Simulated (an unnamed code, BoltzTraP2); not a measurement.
# NaAgH2 (invented, alpha-NaFeO2 type): band edges, effective masses and transport, part 2 of 3

How do electrons and holes move in NaAgH2 (invented, alpha-NaFeO2 type)? Find the band edges, their curvature and the transport coefficients against doping.

unnamed code; DFT LDA, scalar-relativistic, plane waves, PAW.

So far, gap on the ground-state mesh (eV): step 2 (a first look on a coarse mesh) 1.59; step 3 (relaxing cell and atoms) 1.59.

### Step 4. Relaxing the structure

Band edges move by tens of meV for each per cent of volume, so cell and ions are relaxed before anything is read from the bands.

Contents of input.yaml:

```yaml
crystal:
  lattice:
    - [1.5608144127, 0.9011366214, 5.1420960616]
    - [-1.5608144127, 0.9011366214, 5.1420960616]
    - [0.0, -1.8022732427, 5.1420960616]
  atoms:
    - { symbol: Na, position: [1.0, 0.0, 0.0] }
    - { symbol: Ag, position: [0.5, 0.5, 0.5] }
    - { symbol: H, position: [0.2370753606, 0.2370753606, 0.2370753606] }
    - { symbol: H, position: [0.7629246394, 0.7629246394, 0.7629246394] }
kpoints:
  mp_grid: { grid: [12, 12, 12] }
hamiltonian:
  xc: lda
scf:
  occupations: { method: gaussian, width: 0.02 }
output:
  forces: true
  stress: true
  eigenvalues: true
  write_density: true
  write_potential: true
  elf: true
  volumetric_format: npy
relax:
  adjacent_minimum: "off"
  f_tol: 0.005
  max_steps: 80
  cell: { stress_tol: 0.05 }
```

Launch:

```
dft run input.yaml --threads 2 --pin off --max-ram 5120MiB --backend cpu --events-out ev --progress --plain --runs-dir out
```

Numbers of over 12 decimals in the logs are rounded to 6 here.

Log:

```text
[...]
Crystal: 4 atoms, lattice volume = 43.394 Å³
Basis set: ecut = 420 eV, 833 PW (Γ), FFT grids on a1−a2, a2, −a2+a3
Bands: 19, of which v1, the nominal top of the filled ones, is band 15 counted from 1 (14 counted from 0)
Symmetry: 12 space group operations
[...]
k-points: 189 of 1728
[...]
SCF iter   1: F=—  HF=-8955.737600 eV  |F-HF|=—  |Δ(HF+E_count)|=         —  Δρ=1.43e-2  dr2=7.45e-2  ethr=1.77e-3  ⟨swp⟩=5.2  Hψ=15098  notcnv=0
[...]
SCF iter   7: F=-8955.713094 eV  HF=-8955.713094 eV  |F-HF|=1.56e-10  |Δ(HF+E_count)|=   3.01e-9  Δρ=2.37e-6  dr2=1.22e-9  ethr=1.28e-10  ⟨swp⟩=5.0  Hψ=18602  notcnv=0
SCF 1 converged in 7 iterations: F = -8955.713094 eV  dr2 = 1.22e-9
[...]
relax step   1: F+E_penalty+E_count = -8955.71309442 eV  Δ(F+E_penalty+E_count) = +0.000e0 eV  max|allowed force component| = 9.293e-3 eV/Å  Δτ_max = 0.0000 Å  P = -0.053 GPa  Ω = 43.394 Å³  (7 SCF iters, dr2 threshold 1.00e-7 eV, accepted)
Crystal: 4 atoms, lattice volume = 43.368 Å³
[...]
SCF iter   5: F=-8955.713110 eV  HF=-8955.713110 eV  |F-HF|=2.65e-9  |Δ(HF+E_count)|=   4.23e-8  Δρ=4.40e-6  dr2=5.23e-9  ethr=5.31e-11  ⟨swp⟩=5.7  Hψ=19172  notcnv=0
SCF 2 converged in 5 iterations: F = -8955.713110 eV  dr2 = 5.23e-9
relax step   2: F+E_penalty+E_count = -8955.71310965 eV  Δ(F+E_penalty+E_count) = -1.523e-5 eV  max|allowed force component| = 9.443e-3 eV/Å  Δτ_max = 0.0054 Å  P = +0.046 GPa  Ω = 43.368 Å³  energy of the carried Pulay correction = +1.336e-5 eV  (5 SCF iters, dr2 threshold 1.59e-8 eV, accepted)
Crystal: 4 atoms, lattice volume = 43.378 Å³
[...]
SCF iter   5: F=-8955.713135 eV  HF=-8955.713135 eV  |F-HF|=1.11e-9  |Δ(HF+E_count)|=   1.50e-8  Δρ=2.45e-6  dr2=1.83e-9  ethr=3.63e-11  ⟨swp⟩=5.2  Hψ=18587  notcnv=0
SCF 3 converged in 5 iterations: F = -8955.713135 eV  dr2 = 1.83e-9
relax step   3: F+E_penalty+E_count = -8955.71313470 eV  Δ(F+E_penalty+E_count) = -2.505e-5 eV  max|allowed force component| = 1.253e-6 eV/Å  Δτ_max = 0.0028 Å  P = -0.000 GPa  Ω = 43.378 Å³  energy of the carried Pulay correction = +8.189e-6 eV  (5 SCF iters, dr2 threshold 1.09e-8 eV, accepted)
[...]
SCF iter   4: F=-8955.713126 eV  HF=-8955.713126 eV  |F-HF|=1.82e-12  |Δ(HF+E_count)|=  2.00e-11  Δρ=2.24e-7  dr2=8.96e-12  ethr=1.00e-12  ⟨swp⟩=5.0  Hψ=14150  notcnv=0
SCF 4 converged in 4 iterations: F = -8955.713126 eV  dr2 = 8.96e-12
relax step   4: F+E_penalty+E_count = -8955.71312630 eV  Δ(F+E_penalty+E_count) = +8.404e-6 eV  max|allowed force component| = 1.915e-6 eV/Å  Δτ_max = 0.0000 Å  P = -0.000 GPa  Ω = 43.378 Å³  stress off target by 3.88e-3 GPa  SCF on the basis re-selected at this cell (its energy is not comparable with the rows above)  (4 SCF iters)
[...]
SCF converged after 4 iterations
Free energy (F): -8955.713126 eV
[...]
Internal energy: -8955.713126 eV  (E = F + TS)
E sigma→0 (E₀):  -8955.713126 eV
Fermi energy:    9.792685 eV
[...]
--- Stress (GPa, compression-positive) ---
       -0.002235      -0.000000       0.000000
       -0.000000      -0.002235       0.000000
        0.000000       0.000000       0.003885
  P = ⅓ Tr σ = -0.0002 GPa (-0.002 kbar)
--- Band table (eV; the first three rows and the last of 189) ---
  k-point 0: bands = [... 11 lower, 4.4075, 4.9381, 5.0678, 5.0678, 10.7842, 17.8166, 18.9216, 23.3459]
  k-point 1: bands = [... 11 lower, 4.4787, 4.6066, 5.0523, 5.7241, 10.9051, 17.4720, 18.3195, 22.0915]
  k-point 2: bands = [... 11 lower, 4.4572, 4.6784, 5.0115, 6.5273, 11.2753, 16.2468, 17.0456, 20.9826]
  k-point 188: bands = [... 11 lower, 4.4091, 4.4091, 5.0737, 5.0737, 13.4097, 16.0640, 18.8213, 20.5938]
--- Relaxed structure (3 steps of the walk, 3 accepted, 1 SCFs on fresh bases) ---
[...]
cell:  # Å, volume = 43.3782 Å³
    - [1.560267, 0.900820, 5.143795]
    - [-1.560267, 0.900820, 5.143795]
    - [0, -1.801641, 5.143795]
  atoms:
    - { symbol: Na, position: [1.000000, -1.1102230246251565e-16, -1.1102230246251565e-16] }
    - { symbol: Ag, position: [0.500000, 0.500000, 0.500000] }
    - { symbol: H, position: [0.236906, 0.236906, 0.236906] }
    - { symbol: H, position: [0.763094, 0.763094, 0.763094] }
```

Wall time 6 s (2 threads of AMD EPYC 9R45, shared host); peak memory 0.5 GiB; 12 s of CPU time.

Little changed from the start: no atom moved by 0.005 Å and no cell edge by 0.1 %.

Numbers from this step:

```yaml
free_energy: -8955.7131 eV
pressure: -1.95e-4 GPa
energy_per_atom: -2238.9283 eV
volume_per_atom: 10.84 Å³
vbm_k: 0, 0.25, -0.25
cbm_k: 0.08333, -0.4167, -0.4167
gap_on_the_ground_state_mesh: 1.542 eV
direct_gap_on_the_ground_state_mesh: 1.626 eV
```

Valence density in the ac plane of the cell as run, not the conventional one, at fractional y = 0.237, with atoms of H within 0.2 Å of it. It is the smooth field of the valence electrons, not physical close to the nuclei.

Values in e/Å³, 15 rows by 15 columns, each cell a mean:
```
0.1 0.1 0.1 0.1 0.2 0.3 0.3 0.2 0.2 0.1 0.1 0.3 1.0 0.9 0.3
0.2 0.1 0.1 0.1 0.2 0.4 0.5 0.4 0.2 0.1 0.1 0.1 0.5 1.3 0.9
0.5 0.1 0.1 0.1 0.2 0.4 0.8 0.9 0.5 0.2 0.1 0.1 0.1 0.5 1.0
0.4 0.2 0.1 0.1 0.1 0.3 0.8 1.7 1.5 0.7 0.3 0.1 0.1 0.1 0.3
0.2 0.2 0.1 0.1 0.1 0.2 0.5 1.5 2.7 2.1 0.8 0.3 0.1 0.1 0.1
0.1 0.1 0.1 0.1 0.1 0.1 0.2 0.7 2.1 3.2 2.1 0.7 0.2 0.1 0.1
0.1 0.1 0.1 0.1 0.0 0.1 0.1 0.3 0.8 2.1 2.7 1.5 0.5 0.2 0.2
0.2 0.2 0.1 0.1 0.0 0.0 0.1 0.1 0.3 0.7 1.5 1.7 0.9 0.4 0.2
0.3 0.4 0.3 0.1 0.1 0.0 0.0 0.1 0.1 0.2 0.5 0.8 0.8 0.5 0.3
0.3 0.5 0.7 0.4 0.2 0.1 0.0 0.0 0.1 0.1 0.2 0.3 0.4 0.4 0.3
0.2 0.4 0.8 1.1 0.5 0.2 0.1 0.0 0.0 0.1 0.1 0.1 0.2 0.2 0.2
0.2 0.2 0.4 1.1 1.1 0.4 0.1 0.1 0.1 0.1 0.1 0.1 0.1 0.1 0.1
0.1 0.1 0.2 0.4 0.8 0.7 0.3 0.1 0.1 0.1 0.1 0.1 0.1 0.1 0.1
0.1 0.1 0.1 0.2 0.4 0.5 0.4 0.2 0.1 0.1 0.2 0.2 0.1 0.1 0.1
0.1 0.1 0.1 0.2 0.2 0.3 0.3 0.2 0.1 0.1 0.2 0.4 0.5 0.2 0.1
```
Columns run along a (5.5 Å), rows up along c (5.5 Å). Atoms in or near the plane, at fractional coordinates: H at (0.24, 0.24).

Electrostatic potential energy in the ac plane of the cell as run, not the conventional one, at fractional y = 0.237, with atoms of H within 0.2 Å of it. With pseudopotentials it is smooth inside the atoms' cores, unlike the true potential.

Values in eV, 15 rows by 15 columns, each cell a mean:
```
  9  11  11  10   9   8   9  10  11  10   8   2  -7  -5   3
  5   9  11  10   8   5   3   6   9  11  10   7  -1 -10  -5
 -1   6  10  10   9   4  -4  -4   3   9  10  10   6  -1  -7
 -1   4   8  10  10   6  -3 -12 -10  -1   8  10  10   7   2
  5   4   7   9  10   9   3  -9 -16 -13  -2   8  10  10   8
  9   7   7   8  10  11   9   0 -12 -16 -13  -1   9  11  10
 11  10   9   9  10  11  11   8  -1 -12 -16 -10   3   9  11
 10  10  10  10  10  10  11  11   8   0  -9 -12  -4   6  10
  9   7   8  10  10  10  10  11  11   9   3  -3  -4   3   9
  9   2  -7   4  10  11  10  10  11  11   9   6   4   5   8
 10   7 -11 -15   2  10  10  10  10  10  10  10   9   8   9
 11  11   4 -14 -15   4  10  10   9   8   9  10  10  10  10
 11  11  11   4 -11  -7   8  10   9   7   7   8  10  11  11
 11  11  11  11   7   2   7  10  10   7   4   4   6   9  11
 11  11  11  11  10   9   9  10  11   9   5  -1  -1   5   9
```
Columns run along a (5.5 Å; values clipped at the 3rd and 97th percentile), rows up along c (5.5 Å). Atoms in or near the plane, at fractional coordinates: H at (0.24, 0.24).

ELF in the ac plane of the cell as run, not the conventional one, at fractional y = 0.237, with atoms of H within 0.2 Å of it. It is the smooth field of the valence electrons, not physical close to the nuclei.

Ten even steps from '0' (0.03) to '9' (1.00), each cell a mean:
```
001111133102441
100111111100354
300112222110034
310011233211002
110011234321100
000001123432111
420001112343213
674100111233213
699730011122211
389984001111211
269998300011111
137999710000111
013799940000001
001368972011000
000123664013310
```
Columns run along a (5.5 Å), rows up along c (5.5 Å). Atoms in or near the plane, at fractional coordinates: H at (0.24, 0.24).

### Step 5. Tighter thresholds

The runs that follow take small differences, which need a base closer to rest than an ordinary relaxation gives.

Contents of input.yaml:

```yaml
crystal:
  lattice:
    - [1.5602667212, 0.9008204115, 5.1437948164]
    - [-1.5602667212, 0.9008204115, 5.1437948164]
    - [0.0, -1.801640823, 5.1437948164]
  atoms:
    - { symbol: Na, position: [1.0, 0.0, 0.0] }
    - { symbol: Ag, position: [0.5, 0.5, 0.5] }
    - { symbol: H, position: [0.2369055112, 0.2369055112, 0.2369055112] }
    - { symbol: H, position: [0.7630944888, 0.7630944888, 0.7630944888] }
kpoints:
  mp_grid: { grid: [12, 12, 12] }
hamiltonian:
  xc: lda
scf:
  occupations: { method: fixed }
output:
  forces: true
  stress: true
  eigenvalues: true
relax:
  adjacent_minimum: "off"
  f_tol: 0.001
  max_steps: 60
  cell: { stress_tol: 0.01 }
```

Log:

```text
[...]
Crystal: 4 atoms, lattice volume = 43.378 Å³
Basis set: ecut = 420 eV, 833 PW (Γ), FFT grids on a1−a3, a2−a3, a3
Bands: 19, of which v1, the nominal top of the filled ones, is band 15 counted from 1 (14 counted from 0)
Symmetry: 12 space group operations
[...]
k-points: 189 of 1728
[...]
cell:  # Å, volume = 43.3782 Å³
    - [1.560267, 0.900820, 5.1437948164]
    - [-1.560267, 0.900820, 5.1437948164]
    - [0.0, -1.801641, 5.1437948164]
  atoms:
    - { symbol: Na, position: [1.0, 5.551115123125783e-17, 0.0] }
    - { symbol: Ag, position: [0.5, 0.5, 0.5] }
    - { symbol: H, position: [0.2369055112, 0.2369055112, 0.2369055112] }
    - { symbol: H, position: [0.7630944888, 0.7630944888, 0.7630944888] }
[key lines of the parts left out:]
SCF converged after 5 iterations
Free energy (F): -8955.713126 eV
Fermi energy:    9.021701 eV
P = ⅓ Tr σ = -0.0002 GPa (-0.002 kbar)
```

It took 2.8 s on 2 threads; peak memory 0.49 GiB; 5.5 s of CPU time.

Little changed from the start: no atom moved by 0.005 Å and no cell edge by 0.1 %.

This step gave:

| Property | Result |
| --- | --- |
| pressure | -1.94e-4 GPa |

### Step 6. Bands over the whole zone

A mesh of 18×18×18 points at fixed density shows where the extrema lie and feeds the interpolation.

input.yaml, the sections that differ from step 5:

```yaml
kpoints:
  mp_grid: { grid: [12, 12, 12] }
  band_path:
    path:
      - [[0.0, 0.0, 0.0], [0.5, 0.5, 0.5], [0.81288688, 0.18711312, 0.5]]
      - [[0.5, -0.18711312, 0.18711312], [0.5, 0.0, 0.0], [0.0, 0.0, 0.0], [0.34355656, -0.34355656, 0.0]]
      - [[0.65644344, 0.0, 0.34355656], [0.5, 0.0, 0.5], [0.0, 0.0, 0.0]]
    npoints: 8
scf:
  occupations: { method: gaussian, width: 0.01 }
  n_extra_bands: 10
output:
  eigenvalues: true
  boltztrap: { nscf_kmesh: [18, 18, 18] }
checkpoint:
  read: start.run
  write: ck
  compress: false
  write_wavefunctions: false
  write_every: 100000
# crystal, hamiltonian: as in step 5
# relax: removed
```

Log:

```text
[...]
Crystal: 4 atoms, lattice volume = 43.378 Å³
Basis set: ecut = 420 eV, 833 PW (Γ), FFT grids on a1−a3, a2−a3, a3
Bands: 25, of which v1, the nominal top of the filled ones, is band 15 counted from 1 (14 counted from 0)
Symmetry: 12 space group operations
[...]
k-points: 189 of 1728
[...]
SCF iter   1: F=—  HF=-8955.713126 eV  |F-HF|=—  |Δ(HF+E_count)|=         —  Δρ=7.75e-8  dr2=3.01e-12  ethr=2.47e-9  ⟨swp⟩=4.3  Hψ=37722  notcnv=0
eigensolver tolerance schedule: the retry pair's looser diagonalisation over-reported the residual by 245530.92 of it (diagonalisation noise at 0.24 of the residual, at the tolerance the schedule requests for it); recorded, not acted on — ethr = c·dr2/N_el stays at c = 1.0e-1
[...]
SCF iter   6: F=-8955.713126 eV  HF=-8955.713126 eV  |F-HF|=1.82e-12  |Δ(HF+E_count)|=    0.00e0  Δρ=2.07e-9  dr2=3.03e-15  ethr=1.00e-12  ⟨swp⟩=1.0  Hψ=10206  notcnv=0
SCF 1 converged in 6 iterations: F = -8955.713126 eV  dr2 = 3.03e-15
[...]
NSCF: frozen V_eff on 59 k-points
[...]
SCF converged after 6 iterations
Free energy (F): -8955.713126 eV
[...]
Internal energy: -8955.713126 eV  (E = F + TS)
E sigma→0 (E₀):  -8955.713126 eV
Fermi energy:    9.792684 eV
[...]
--- Band table (eV; the first three rows and the last of 189) ---
  k-point 0: bands = [... 11 lower, 4.4075, 4.9381, 5.0678, 5.0678, 10.7842, 17.8166, 18.9216, 23.3459, ... 6 higher]
  k-point 1: bands = [... 11 lower, 4.4787, 4.6066, 5.0523, 5.7241, 10.9051, 17.4720, 18.3195, 22.0915, ... 6 higher]
  k-point 2: bands = [... 11 lower, 4.4572, 4.6784, 5.0115, 6.5273, 11.2753, 16.2468, 17.0456, 20.9826, ... 6 higher]
  k-point 188: bands = [... 11 lower, 4.4091, 4.4091, 5.0737, 5.0737, 13.4097, 16.0640, 18.8213, 20.5938, ... 6 higher]
```

Elapsed: 4.2 s, on 2 threads; peak memory 0.58 GiB; 8.1 s of CPU time.

The electronic bands at the labelled points (eV, zero at the Fermi level of the run; v1 is the highest filled band, c1 the lowest empty one):

```tsv
point	v3	v2	v1	c1	c2	c3	c4
Γ	-4.86	-4.72	-4.72	0.99	8.02	9.13	13.55
halfway	-5.31	-4.72	-4.72	2.09	7.66	8.77	12.03
T	-5.38	-4.72	-4.72	3.62	6.27	9.03	10.80
halfway	-4.90	-4.62	-3.32	3.79	4.26	6.96	7.50
H2	-4.99	-1.95	-1.45	0.78	2.36	4.58	4.64
jump to H0	-4.99	-1.95	-1.45	0.78	2.36	4.58	4.64
halfway	-5.02	-2.97	-1.40	2.06	2.30	4.57	4.93
L	-4.96	-4.15	-1.44	1.52	2.60	5.01	6.21
halfway	-4.88	-4.78	-2.46	2.11	4.61	5.88	9.85
Γ	-4.86	-4.72	-4.72	0.99	8.02	9.13	13.55
halfway	-4.96	-4.49	-1.78	2.34	4.43	4.62	7.45
S0	-4.99	-1.85	-1.48	0.80	2.57	3.81	5.15
jump to S2	-4.99	-1.85	-1.48	0.80	2.57	3.81	5.15
halfway	-4.91	-3.30	-0.82	0.96	1.35	5.22	7.38
F	-4.96	-4.15	-0.80	0.82	1.06	7.77	7.80
halfway	-4.88	-4.78	-2.61	2.39	4.83	5.66	9.68
Γ	-4.86	-4.72	-4.72	0.99	8.02	9.13	13.55
```

The electronic bands as a text plot (rows in eV, shown from -5.4 to 4.5 only; labels by their first letter):

```
    4.3 |        ++     ++      +           +      +
    3.8 |     +++ +      +                     ++++
    3.4 |    +     ++           ++           ++           +
    3.0 |   +            +    ++             +++++
    2.6 |          +++  +   ++   +                +       +
    2.2 |  +          ++  ++    + +         +  +         + ++
    1.8 |            +     ++      +       +       +     +   +
    1.4 | +              +   +++    +    ++     ++  +   +     +
    1.0 |+            +++            ++++         +++++++      ++
    0.6 |
    0.2 |
   -0.3 |
   -0.7 |                                      *    ****
   -1.1 |                                    ** ** *    *
   -1.5 |             ***********                 *      *
   -1.9 |            * **        *          *     *       *
   -2.3 |                *        *             **
   -2.7 |          ** *                    *       *       **
   -3.1 |         *       *        *           *    *        *
   -3.5 |            *     *        *    **          *        *
   -3.9 |        *          **          *    **       *
   -4.4 |       *  **         ***    **     *          ***     *
   -4.8 |************ *    ******************       *************
   -5.2 | *******    * ****        **** ***  *******         ***
         Γ   T        H|H    L         Γ         S|S   F        Γ
```

On this path the gap is indirect, 1.52 eV, with the valence top between Γ and S0 and the conduction bottom between S2 and F. The least direct gap is 1.63 eV.

### Step 7. Search between mesh points

An extremum need not lie on a mesh point. Small steps around each candidate give slope and curvature, and a Newton step moves towards the true extremum.

input.yaml, the sections that differ from step 6:

```yaml
kpoints:
  mp_grid: { grid: [12, 12, 12] }
output:
  eigenvalues: true
  eigenstates:
    kpoints:
      - [0.111111111, -0.444444444, -0.388888889]
      - [0.127392694, -0.460726027, -0.388888889]
      - [0.120511287, -0.435044268, -0.407689241]
      - [0.164787268, -0.390768288, -0.335212732]
      - [0.129270857, -0.449310334, -0.402182746]
      - [0.115977, -0.46260419, -0.375595032]
      - [0.160578703, -0.418002488, -0.350934115]
      - [0.084669154, -0.493912036, -0.426843663]
      [... 68 more points cut here ...]
# crystal, hamiltonian, scf, checkpoint: as in step 6
```

Log:

```text
[...]
Crystal: 4 atoms, lattice volume = 43.378 Å³
Basis set: ecut = 420 eV, 833 PW (Γ), FFT grids on a1−a3, a2−a3, a3
Bands: 25, of which v1, the nominal top of the filled ones, is band 15 counted from 1 (14 counted from 0)
Symmetry: 12 space group operations
[...]
k-points: 189 of 1728
[...]
SCF iter   6: F=-8955.713126 eV  HF=-8955.713126 eV  |F-HF|=1.82e-12  |Δ(HF+E_count)|=    0.00e0  Δρ=2.07e-9  dr2=3.03e-15  ethr=1.00e-12  ⟨swp⟩=1.0  Hψ=10206  notcnv=0
SCF 1 converged in 6 iterations: F = -8955.713126 eV  dr2 = 3.03e-15
[...]
SCF converged after 6 iterations
Free energy (F): -8955.713126 eV
[...]
Internal energy: -8955.713126 eV  (E = F + TS)
E sigma→0 (E₀):  -8955.713126 eV
Fermi energy:    9.792684 eV
[...]
--- Band table (eV; the first three rows and the last of 189) ---
  k-point 0: bands = [... 11 lower, 4.4075, 4.9381, 5.0678, 5.0678, 10.7842, 17.8166, 18.9216, 23.3459, ... 6 higher]
  k-point 1: bands = [... 11 lower, 4.4787, 4.6066, 5.0523, 5.7241, 10.9051, 17.4720, 18.3195, 22.0915, ... 6 higher]
  k-point 2: bands = [... 11 lower, 4.4572, 4.6784, 5.0115, 6.5273, 11.2753, 16.2468, 17.0456, 20.9826, ... 6 higher]
  k-point 188: bands = [... 11 lower, 4.4091, 4.4091, 5.0737, 5.0737, 13.4097, 16.0640, 18.8213, 20.5938, ... 6 higher]
```

Elapsed: 1.8 s, on 2 threads; peak memory 0.48 GiB.

### Step 8. Search between mesh points

input.yaml, the sections that differ from step 7:

```yaml
output:
  eigenvalues: true
  eigenstates:
    kpoints:
      - [0.1215729, -0.408299391, -0.401057434]
      - [0.127000094, -0.413726586, -0.401057434]
      - [0.124706292, -0.405165999, -0.407324219]
      - [0.139464952, -0.390407339, -0.383165382]
      - [0.127626149, -0.409921354, -0.40548872]
      - [0.123194863, -0.41435264, -0.396626149]
      - [0.138062097, -0.399485406, -0.388405843]
      - [0.112758914, -0.424788589, -0.413709026]
      [... 68 more points cut here ...]
# crystal, kpoints, hamiltonian, scf, checkpoint: as in step 7
```

Log:

```text
[...]
Crystal: 4 atoms, lattice volume = 43.378 Å³
Basis set: ecut = 420 eV, 833 PW (Γ), FFT grids on a1−a3, a2−a3, a3
Bands: 25, of which v1, the nominal top of the filled ones, is band 15 counted from 1 (14 counted from 0)
Symmetry: 12 space group operations
[...]
k-points: 189 of 1728
[...]
--- Band table (eV; the first three rows and the last of 189) ---
  k-point 0: bands = [... 11 lower, 4.4075, 4.9381, 5.0678, 5.0678, 10.7842, 17.8166, 18.9216, 23.3459, ... 6 higher]
  k-point 1: bands = [... 11 lower, 4.4787, 4.6066, 5.0523, 5.7241, 10.9051, 17.4720, 18.3195, 22.0915, ... 6 higher]
  k-point 2: bands = [... 11 lower, 4.4572, 4.6784, 5.0115, 6.5273, 11.2753, 16.2468, 17.0456, 20.9826, ... 6 higher]
  k-point 188: bands = [... 11 lower, 4.4091, 4.4091, 5.0737, 5.0737, 13.4097, 16.0640, 18.8213, 20.5938, ... 6 higher]
[key lines of the parts left out:]
SCF converged after 6 iterations
Free energy (F): -8955.713126 eV
Fermi energy:    9.792684 eV
```

Wall time 1.8 s (2 threads); peak memory 0.49 GiB; 3.3 s of CPU time.

[end of part 2 of 3]

[Launcher and loader lines and one remark on files are left out of these logs.]

[Logs are printed without paths, hosts, clocks, repeated set-up lines and the standing remarks that a program may print on its own settings, such as how far it seeks lower states.]

[Hosts, paths, dates, database ids (printed as entryN), source tags and the programs' standing remarks are cut or masked in the printed files.]
